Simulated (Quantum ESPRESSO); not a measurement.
# Li2S (antifluorite type): gap and tunnelling decay against the lattice constant, part 3 of 4

Wanted: energy, gap and decay constants of Li2S (antifluorite type) over a range of lattice constants.

Quantum ESPRESSO 7.5; plane-wave DFT, PBE, GBRV ultrasoft pseudopotentials.

So far: Set-up; Self-consistent run, a = 5.377 Å; Complex band structure, a = 5.377 Å; Ground state, a = 5.548 Å.

## 5. Complex band structure, a = 5.548 Å

Level of this step: complex band structure by pwcond; plane-wave DFT, PBE, GBRV ultrasoft pseudopotentials (Quantum ESPRESSO).

a1.cbs.in

```
&inputcond
  outdir = './out'
  prefixl = 'a1.scf'
  band_file = 'a1.cbs'
  ikind = 0
  ewind = 4.0
  epsproj = 1e-05
  nz1 = 7
  energy0 = 7.02
  denergy = -0.27
/
3
  0.00000000 0.00000000 1.00000000
  0.50000000 0.00000000 1.00000000
  0.50000000 0.50000000 1.00000000
31
```

On the command line:

```bash
OMP_NUM_THREADS=1 mpirun -n 4 pwcond.x -in a1.cbs.in > a1.cbs.out
```

The program printed:

```text
[banner, memory and clock lines left out]
Program PWCOND v.7.5 starts
[citation notice left out]

[...]
./out/a1.scf.save/

     IMPORTANT: XC functional enforced from input :
     Exchange-correlation= PBE
                           (   1   4   3   4   0   0   0)
     Any further DFT definition will be discarded
     Please, verify this is what you really want

     Reading collected, re-writing distributed wavefunctions

===== INPUT FILE containing the left lead =====

     GEOMETRY:

     lattice parameter (alat)  =       7.4134  a.u.
[...]
-0.2365002  -0.0000000   6.7500000
  -0.2365002  -0.0000000   6.7500000
   0.4964414   0.0000000   6.7500000
[... further energies and points left out ...]
---  E-Ef =   -0.8100000  k =    0.5000000   0.5000000
---  ie =         30  ik =          3
 Nchannels of the left tip =            0
 Right moving states:
   k1(2pi/a)   k2(2pi/a)   E-Ef (eV)
 Left moving states:
   k1(2pi/a)   k2(2pi/a)   E-Ef (eV)

---  E-Ef =   -1.0800000  k =    0.5000000   0.5000000
---  ie =         31  ik =          3
 Nchannels of the left tip =            0
 Right moving states:
   k1(2pi/a)   k2(2pi/a)   E-Ef (eV)
 Left moving states:
   k1(2pi/a)   k2(2pi/a)   E-Ef (eV)

[...]
```

Wall time 62 s (4 MPI ranks of Intel Xeon Platinum 8488C (Sapphire Rapids), shared host); peak memory 0.3 GiB.

Numbers from this step:

- peak of the smallest κ at the zone centre: 0.345 Å⁻¹
- peak of the smallest κ at (1/2, 0): 0.518 Å⁻¹

K across = (0, 0) in the cell's reciprocal vectors; values within 0.0025 1/Å of each other count once, columns are sorted by size at each energy, a dash where no further value was kept. Table of Im kz of the slowest decaying states by energy, zero at the highest filled level of the SCF mesh:

| energy (eV) | decay 1 (Å⁻¹) | decay 2 (Å⁻¹) | decay 3 (Å⁻¹) |
| --- | --- | --- | --- |
| -1.08 | 0.768 | 1.44 | 1.69 |
| -0.81 | 0.747 | 1.42 | 1.67 |
| -0.27 | 0.703 | 1.38 | 1.62 |
| 0.00 | 0.014 | 0.68 | 1.35 |
| 0.54 | 0.238 | 0.32 | 0.628 |
| 0.81 | 0.278 | 0.374 | 0.6 |
| 1.35 | 0.323 | 0.441 | 0.538 |
| 1.62 | 0.336 | 0.462 | 0.503 |
| 1.89 | 0.342 | 0.464 | 0.477 |
| 2.43 | 0.343 | 0.372 | 0.493 |
| 2.70 | 0.313 | 0.337 | 0.495 |
| 3.24 | 0.121 | 0.313 | 0.489 |
| 3.51 | 0.294 | 0.482 | 0.998 |
| 4.05 | 0.234 | 0.457 | 0.917 |
| 4.32 | 0.185 | 0.439 | 0.871 |
| 4.59 | 0.1 | 0.417 | 0.821 |
| 5.13 | 0.358 | 0.699 | 1.14 |
| 5.40 | 0.053 | 0.318 | 0.622 |
| 5.94 | 0.172 | 0.2 | 0.395 |
| 6.21 | 0.073 | 0.146 | 0.194 |
| 6.75 | 0.213 | 0.975 | 1.15 |
| 7.02 | 0.215 | 0.948 | 1.11 |

## 6. SCF with pw.x, a = 5.72 Å

a2.scf.in

```
&control
  prefix = 'a2.scf'
  outdir = './out'
  pseudo_dir = './pseudo'
  calculation = 'scf'
  tprnfor = .true.
/
&system
  ibrav = 0
  nat = 6
  ntyp = 2
  ecutwfc = 40
  ecutrho = 200
  occupations = 'fixed'
  nbnd = 16
/
&electrons
  conv_thr = 1e-09
  mixing_beta = 0.6
  electron_maxstep = 120
/
ATOMIC_SPECIES
  S   32.0600  s_pbe_v1.4.uspp.F.UPF
  Li  6.9400  li_pbe_v1.4.uspp.F.UPF
CELL_PARAMETERS angstrom
  4.04465078838705 0.00000000000000 0.00000000000000
  0.00000000000000 4.04465078838705 0.00000000000000
  0.00000000000000 0.00000000000000 5.72000000000000
ATOMIC_POSITIONS crystal
  S   0.000000000000 0.000000000000 0.000000000000
  Li  0.500000000000 0.000000000000 0.250000000000
  Li  0.000000000000 0.500000000000 0.250000000000
  S   0.500000000000 0.500000000000 0.500000000000
  Li  0.500000000000 0.000000000000 0.750000000000
  Li  0.000000000000 0.500000000000 0.750000000000
K_POINTS automatic
  6 6 6 0 0 0
```

On the command line:

```bash
OMP_NUM_THREADS=1 mpirun -n 4 pw.x -nk 4 -in a2.scf.in > a2.scf.out
```

The program printed:

```text
[banner, memory and clock lines left out]
Program PWSCF v.7.5 starts
[...]
Message from routine setup:
[...]
number of electrons       =        24.00
     number of Kohn-Sham states=           16
     kinetic-energy cutoff     =      40.0000  Ry
     charge density cutoff     =     200.0000  Ry
[...]
number of k points=    40
[...]
Dense  grid:    30125 G-vectors     FFT dimensions: (  36,  36,  50)
[...]
Starting wfcs are   28 randomized atomic wfcs
[...]
estimated scf accuracy    <       0.16418881 Ry
[...]
estimated scf accuracy    <       0.01935782 Ry
[...]
estimated scf accuracy    <       0.00059240 Ry
[...]
estimated scf accuracy    <       0.00003895 Ry
[...]
estimated scf accuracy    <       0.00004240 Ry
[...]
estimated scf accuracy    <       0.00000024 Ry
[...]
estimated scf accuracy    <       0.00000005 Ry
[...]
estimated scf accuracy    <       0.00000002 Ry
[...]
highest occupied, lowest unoccupied level (ev):     2.1903    5.5898
!    total energy              =    -106.68224511 Ry
     estimated scf accuracy    <          3.8E-10 Ry
[...]
one-electron contribution =     -35.31759858 Ry
     hartree contribution      =      19.58106458 Ry
     xc contribution           =     -30.82356908 Ry
     ewald contribution        =     -60.12214202 Ry
     convergence has been achieved in   9 iterations
[...]
Total force =     0.000001     Total SCF correction =     0.000004
[...]
```

The job ended after 7.7 s (4 MPI ranks; peak memory 0.38 GiB; 30 s of CPU time).

This step gave:

- free energy: -1451.4859 eV
- valence top, on the run's zero: 2.190 eV
- conduction bottom, on the run's zero: 5.590 eV
- gap by band count: 3.400 eV

The run needed 9 iterations to bring the estimated error under 1e-09 Ry.

## 7. Complex bands with pwcond.x, a = 5.72 Å

a2.cbs.in is the input of step 5 with these lines changed:

```diff
@@ -2,4 +2,4 @@
   outdir = './out'
-  prefixl = 'a1.scf'
-  band_file = 'a1.cbs'
+  prefixl = 'a2.scf'
+  band_file = 'a2.cbs'
   ikind = 0
```

On the command line:

```bash
OMP_NUM_THREADS=1 mpirun -n 4 pwcond.x -in a2.cbs.in > a2.cbs.out
```

The program printed:

```text
[banner, memory and clock lines left out]
Program PWCOND v.7.5 starts
[citation notice left out]

[...]
./out/a2.scf.save/

     IMPORTANT: XC functional enforced from input :
     Exchange-correlation= PBE
                           (   1   4   3   4   0   0   0)
     Any further DFT definition will be discarded
     Please, verify this is what you really want

     Reading collected, re-writing distributed wavefunctions

===== INPUT FILE containing the left lead =====

     GEOMETRY:

     lattice parameter (alat)  =       7.6433  a.u.
[...]
-0.2616985  -0.0000000   6.7500000
  -0.2616985  -0.0000000   6.7500000
   0.3922937   0.0000000   6.7500000
[... further energies and points left out ...]
---  E-Ef =   -0.8100000  k =    0.5000000   0.5000000
---  ie =         30  ik =          3
 Nchannels of the left tip =            0
 Right moving states:
   k1(2pi/a)   k2(2pi/a)   E-Ef (eV)
 Left moving states:
   k1(2pi/a)   k2(2pi/a)   E-Ef (eV)

---  E-Ef =   -1.0800000  k =    0.5000000   0.5000000
---  ie =         31  ik =          3
 Nchannels of the left tip =            0
 Right moving states:
   k1(2pi/a)   k2(2pi/a)   E-Ef (eV)
 Left moving states:
   k1(2pi/a)   k2(2pi/a)   E-Ef (eV)

[...]
```

Wall time 70 s (4 MPI ranks); peak memory 0.31 GiB.

Read from the output:

```
peak of the smallest κ at the zone centre : 0.326 Å⁻¹
energy of the peak at the zone centre     : 1.89 eV
peak of the smallest κ at (1/2, 0)        : 0.51 Å⁻¹
```

K across = (0, 0) in the cell's reciprocal vectors; values within 0.0025 1/Å of each other count once, columns are sorted by size at each energy, a dash where no further value was kept. The Im kz of the slowest decaying states by energy, zero at the highest filled level of the SCF mesh:

| energy (eV) | decay 1 (Å⁻¹) | decay 2 (Å⁻¹) | decay 3 (Å⁻¹) |
| --- | --- | --- | --- |
| -1.08 | 0.767 | 1.46 | 1.66 |
| -0.81 | 0.748 | 1.44 | 1.64 |
| -0.54 | 0.728 | 1.42 | 1.61 |
| -0.27 | 0.707 | 1.4 | 1.59 |
| 0.00 | 0.015 | 0.684 | 1.38 |
| 0.27 | 0.176 | 0.249 | 0.661 |
| 0.54 | 0.235 | 0.334 | 0.635 |
| 0.81 | 0.272 | 0.39 | 0.608 |
| 1.08 | 0.297 | 0.429 | 0.579 |
| 1.35 | 0.313 | 0.458 | 0.548 |
| 1.62 | 0.322 | 0.479 | 0.515 |
| 1.89 | 0.326 | 0.477 | 0.494 |
| 2.16 | 0.324 | 0.436 | 0.504 |
| 2.43 | 0.318 | 0.389 | 0.51 |
| 2.70 | 0.307 | 0.333 | 0.512 |
| 2.97 | 0.264 | 0.291 | 0.51 |
| 3.24 | 0.162 | 0.268 | 0.505 |
| 3.51 | 0.237 | 0.497 | 1.03 |
| 3.78 | 0.194 | 0.486 | 0.987 |
| 4.05 | 0.123 | 0.47 | 0.945 |
| 4.32 | 0.452 | 0.899 | 1.17 |
| 4.59 | 0.429 | 0.848 | 1.14 |
| 4.86 | 0.4 | 0.79 | 1.12 |
| 5.13 | 0.098 | 0.366 | 0.724 |
| 5.40 | 0.156 | 0.324 | 0.644 |
| 5.67 | 0.187 | 0.271 | 0.543 |
| 5.94 | 0.197 | 0.206 | 0.4 |
| 6.21 | 0.033 | 0.068 | 0.217 |
| 6.48 | 0.222 | 0.952 | 1.15 |
| 6.75 | 0.222 | 0.925 | 1.12 |
| 7.02 | 0.218 | 0.897 | 1.08 |

K across = (1/2, 0) in the cell's reciprocal vectors; values within 0.0025 1/Å of each other count once, columns are sorted by size at each energy, a dash where no further value was kept. The Im kz of the slowest decaying states by energy, zero at the highest filled level of the SCF mesh:

| energy (eV) | decay 1 (Å⁻¹) | decay 2 (Å⁻¹) | decay 3 (Å⁻¹) |
| --- | --- | --- | --- |
| -1.08 | 0.776 | 1.51 | 1.69 |
| -0.81 | 0.64 | 1.48 | 1.68 |
| -0.54 | 0.144 | 1.45 | 1.67 |
| -0.27 | 0.199 | 0.563 | 1.42 |
| 0.00 | 0.282 | 0.668 | 1.39 |
| 0.27 | 0.338 | 0.717 | 1.36 |
| 0.54 | 0.379 | 0.744 | 1.33 |
| 0.81 | 0.412 | 0.759 | 1.29 |
| 1.08 | 0.438 | 0.765 | 1.26 |
| 1.35 | 0.458 | 0.766 | 1.23 |
| 1.62 | 0.475 | 0.762 | 1.19 |
| 1.89 | 0.488 | 0.755 | 1.15 |
| 2.16 | 0.498 | 0.745 | 1.11 |
| 2.43 | 0.505 | 0.732 | 1.07 |
| 2.70 | 0.509 | 0.717 | 1.03 |
| 3.24 | 0.509 | 0.679 | 0.942 |
| 3.51 | 0.504 | 0.658 | 0.895 |
| 3.78 | 0.496 | 0.633 | 0.846 |
| 4.05 | 0.484 | 0.607 | 0.795 |
| 4.32 | 0.468 | 0.578 | 0.741 |
| 4.59 | 0.447 | 0.546 | 0.684 |
| 4.86 | 0.42 | 0.51 | 0.622 |
| 5.13 | 0.384 | 0.471 | 0.553 |
| 5.40 | 0.336 | 0.427 | 0.474 |
| 5.67 | 0.267 | 0.376 | 1.39 |
| 5.94 | 0.147 | 0.231 | 0.316 |
| 6.21 | 0.239 | 1.37 | 1.60 |
| 6.48 | 0.116 | 1.35 | 1.57 |
| 6.75 | 0.041 | 0.172 | 1.34 |
| 7.02 | 0.18 | 0.229 | 1.33 |

K across = (1/2, 1/2) in the cell's reciprocal vectors; values within 0.0025 1/Å of each other count once, columns are sorted by size at each energy, a dash where no further value was kept. Table of Im kz of the slowest decaying states by energy, zero at the highest filled level of the SCF mesh:

| energy (eV) | decay 1 (Å⁻¹) | decay 2 (Å⁻¹) | decay 3 (Å⁻¹) |
| --- | --- | --- | --- |
| -1.08 | 0.271 | 0.379 | 1.7 |
| -0.81 | 0.332 | 0.483 | 1.69 |
| -0.27 | 0.385 | 0.597 | 1.66 |
| 0.00 | 0.395 | 0.631 | 1.65 |
| 0.54 | 0.398 | 0.675 | 1.62 |
| 0.81 | 0.393 | 0.687 | 1.61 |
| 1.35 | 0.37 | 0.7 | 1.58 |
| 1.62 | 0.354 | 0.702 | 1.56 |
| 1.89 | 0.333 | 0.7 | 1.54 |
| 2.43 | 0.278 | 0.69 | 1.51 |
| 2.70 | 0.24 | 0.681 | 1.49 |
| 3.24 | 0.119 | 0.657 | 1.45 |
| 3.51 | 0.642 | 1.43 | 1.67 |
| 4.05 | 0.606 | 1.39 | 1.62 |
| 4.32 | 0.585 | 1.36 | 1.60 |
| 4.59 | 0.561 | 1.34 | 1.57 |
| 5.13 | 0.505 | 1.29 | 1.52 |
| 5.40 | 0.473 | 1.26 | 1.5 |
| 5.94 | 0.092 | 0.394 | 1.21 |
| 6.21 | 0.101 | 0.344 | 1.18 |
| 6.75 | 0.089 | 0.205 | 1.12 |
| 7.02 | 0.04 | 0.066 | 1.08 |

## 8. Self-consistent run, a = 5.892 Å

a3.scf.in is the input of step 6 with these lines changed:

```diff
@@ -1,3 +1,3 @@
 &control
-  prefix = 'a2.scf'
+  prefix = 'a3.scf'
   outdir = './out'
@@ -25,5 +25,5 @@
 CELL_PARAMETERS angstrom
-  4.04465078838705 0.00000000000000 0.00000000000000
-  0.00000000000000 4.04465078838705 0.00000000000000
-  0.00000000000000 0.00000000000000 5.72000000000000
+  4.16627315475114 0.00000000000000 0.00000000000000
+  0.00000000000000 4.16627315475114 0.00000000000000
+  0.00000000000000 0.00000000000000 5.89200000000000
 ATOMIC_POSITIONS crystal
```

On the command line:

```bash
OMP_NUM_THREADS=1 mpirun -n 4 pw.x -nk 4 -in a3.scf.in > a3.scf.out
```

The program printed:

```text
[banner, memory and clock lines left out]
Program PWSCF v.7.5 starts
[...]
Message from routine setup:
[...]
number of electrons       =        24.00
     number of Kohn-Sham states=           16
     kinetic-energy cutoff     =      40.0000  Ry
     charge density cutoff     =     200.0000  Ry
[...]
number of k points=    40
[...]
Dense  grid:    32975 G-vectors     FFT dimensions: (  36,  36,  54)
[...]
Starting wfcs are   28 randomized atomic wfcs
[...]
estimated scf accuracy    <       0.16612602 Ry
[...]
estimated scf accuracy    <       0.02029952 Ry
[...]
estimated scf accuracy    <       0.00034859 Ry
[...]
estimated scf accuracy    <       0.00004311 Ry
[...]
estimated scf accuracy    <       0.00001890 Ry
[...]
estimated scf accuracy    <       0.00000083 Ry
[...]
estimated scf accuracy    <       0.00000053 Ry
[...]
estimated scf accuracy    <       0.00000027 Ry
[...]
estimated scf accuracy    <       0.00000006 Ry
[...]
estimated scf accuracy    <       0.00000003 Ry
[...]
estimated scf accuracy    <          1.0E-09 Ry
[...]
highest occupied, lowest unoccupied level (ev):     1.6160    5.0551
!    total energy              =    -106.67468489 Ry
     estimated scf accuracy    <          9.6E-11 Ry
[...]
one-electron contribution =     -37.93365777 Ry
     hartree contribution      =      20.33069641 Ry
     xc contribution           =     -30.70467458 Ry
     ewald contribution        =     -58.36704894 Ry
     convergence has been achieved in  12 iterations
[...]
Total force =     0.000000     Total SCF correction =     0.000000
[...]
```

Run time: 9.2 s. Hardware: 4 MPI ranks; peak memory 0.4 GiB.

Numbers from this step:

```
free energy                          : -1451.3830 eV
valence top, on the run's zero       : 1.616 eV
conduction bottom, on the run's zero : 5.055 eV
gap by band count                    : 3.439 eV
```

## 9. Complex band structure, a = 5.892 Å

a3.cbs.in is the input of step 7 with these lines changed:

```diff
@@ -2,4 +2,4 @@
   outdir = './out'
-  prefixl = 'a2.scf'
-  band_file = 'a2.cbs'
+  prefixl = 'a3.scf'
+  band_file = 'a3.cbs'
   ikind = 0
```

On the command line:

```bash
OMP_NUM_THREADS=1 mpirun -n 4 pwcond.x -in a3.cbs.in > a3.cbs.out
```

The program printed:

```text
[banner, memory and clock lines left out]
Program PWCOND v.7.5 starts
[citation notice left out]

[...]
./out/a3.scf.save/

     IMPORTANT: XC functional enforced from input :
     Exchange-correlation= PBE
                           (   1   4   3   4   0   0   0)
     Any further DFT definition will be discarded
     Please, verify this is what you really want

     Reading collected, re-writing distributed wavefunctions

===== INPUT FILE containing the left lead =====

     GEOMETRY:

     lattice parameter (alat)  =       7.8731  a.u.
[...]
0.1515801  -0.0000000   6.7500000
  -0.2953949  -0.0000000   6.7500000
  -0.2953949  -0.0000000   6.7500000
[... further energies and points left out ...]
---  E-Ef =   -0.8100000  k =    0.5000000   0.5000000
---  ie =         30  ik =          3
 Nchannels of the left tip =            0
 Right moving states:
   k1(2pi/a)   k2(2pi/a)   E-Ef (eV)
 Left moving states:
   k1(2pi/a)   k2(2pi/a)   E-Ef (eV)

---  E-Ef =   -1.0800000  k =    0.5000000   0.5000000
---  ie =         31  ik =          3
 Nchannels of the left tip =            0
 Right moving states:
   k1(2pi/a)   k2(2pi/a)   E-Ef (eV)
 Left moving states:
   k1(2pi/a)   k2(2pi/a)   E-Ef (eV)

[...]
```

Wall time 71 s (4 MPI ranks); peak memory 0.31 GiB.

Read from the output:

* peak of the smallest κ at the zone centre: 0.308 Å⁻¹
* energy of the peak at the zone centre: 1.62 eV
* peak of the smallest κ at (1/2, 0): 0.501 Å⁻¹

K across = (0, 0) in the cell's reciprocal vectors; values within 0.0025 1/Å of each other count once, columns are sorted by size at each energy, a dash where no further value was kept. Im kz of the slowest decaying states against energy, zero at the highest filled level of the SCF mesh:

| energy (eV) | decay 1 (Å⁻¹) | decay 2 (Å⁻¹) | decay 3 (Å⁻¹) |
| --- | --- | --- | --- |
| -1.08 | 0.764 | 1.48 | 1.63 |
| -0.81 | 0.746 | 1.46 | 1.61 |
| -0.54 | 0.727 | 1.44 | 1.58 |
| -0.27 | 0.708 | 1.42 | 1.56 |
| 0.00 | 0.015 | 0.686 | 1.40 |
| 0.27 | 0.175 | 0.26 | 0.664 |
| 0.54 | 0.232 | 0.348 | 0.64 |
| 0.81 | 0.267 | 0.405 | 0.614 |
| 1.08 | 0.289 | 0.445 | 0.586 |
| 1.35 | 0.302 | 0.474 | 0.556 |
| 1.62 | 0.308 | 0.495 | 0.523 |
| 1.89 | 0.307 | 0.487 | 0.51 |
| 2.16 | 0.301 | 0.446 | 0.52 |
| 2.43 | 0.29 | 0.4 | 0.526 |
| 2.70 | 0.272 | 0.346 | 0.527 |
| 3.24 | 0.185 | 0.21 | 0.519 |
| 3.51 | 0.155 | 0.51 | 1.05 |
| 3.78 | 0.498 | 1.01 | 1.18 |
| 4.05 | 0.482 | 0.972 | 1.15 |
| 4.32 | 0.462 | 0.926 | 1.13 |
| 4.59 | 0.437 | 0.874 | 1.10 |
| 4.86 | 0.117 | 0.407 | 0.815 |
| 5.13 | 0.169 | 0.371 | 0.746 |
| 5.40 | 0.198 | 0.325 | 0.662 |
| 5.67 | 0.216 | 0.267 | 0.553 |
| 5.94 | 0.182 | 0.226 | 0.388 |
| 6.21 | 0.229 | 0.93 | 1.15 |
| 6.48 | 0.228 | 0.902 | 1.12 |
| 6.75 | 0.222 | 0.874 | 1.08 |
| 7.02 | 0.212 | 0.388 | 0.847 |

(Continued in part 4 of 4.)

[Logs are printed without paths, hosts, clocks, repeated set-up lines and the standing remarks that a program may print on its own settings, such as how far it seeks lower states.]

[Hosts, paths, dates, database ids (printed as entryN), source tags and the programs' standing remarks are cut or masked in the printed files.]

[Maps of the electrostatic potential energy from the unnamed code leave out the sawtooth potential of an applied field or a dipole correction, so their vacuum need not be flat; planar profiles and work functions include it.]
